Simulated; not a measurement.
Computed results, one entry a study.

```json
{"subject": "PPtPb (built on the sites of a database entry of SrSbPt): relaxing the cell for a phonon run", "lattice_ang": [[3.9726, -0.0, -0.0], [-1.9863, 3.4404, 0.0], [-0.0, -0.0, 4.5368]], "atoms": [["Pb", 1.0, 1.0, 0.0], ["P", 0.6667, 0.3333, 0.5], ["Pt", 0.3333, 0.6667, 0.5]], "method": "DFT LDA, scalar-relativistic, plane waves, PAW", "program": "unnamed code", "settings_of_one_run": "cutoff 420 eV, 12×12×8 k-mesh, Methfessel-Paxton occupations, smearing width 0.15 eV", "cost": "4 runs, 17 s in all on 8 threads of Arm Neoverse V2, shared host (the runs of this entry)", "notes": "The structure was built from a prototype and need not be the compound’s stable phase. The runs are without spin polarisation, although the cell has an odd electron count. Spin-orbit coupling is left out, which can matter for the heavy elements here. The starting cell was built on a prototype and not taken from a measurement, so the phase need not exist.", "results": {"space_group_after_relaxation_within_0p01_a": "P-6m2", "lattice_constant_a": "3.973 Å", "lattice_constant_b": "3.973 Å", "lattice_constant_c": "4.537 Å", "volume_per_atom": "20.7 Å³"}}
```

[Logs are printed without paths, hosts, clocks, repeated set-up lines and the standing remarks that a program may print on its own settings, such as how far it seeks lower states.]

[Hosts, paths, dates, database ids (printed as entryN), source tags and the programs' standing remarks are cut or masked in the printed files.]
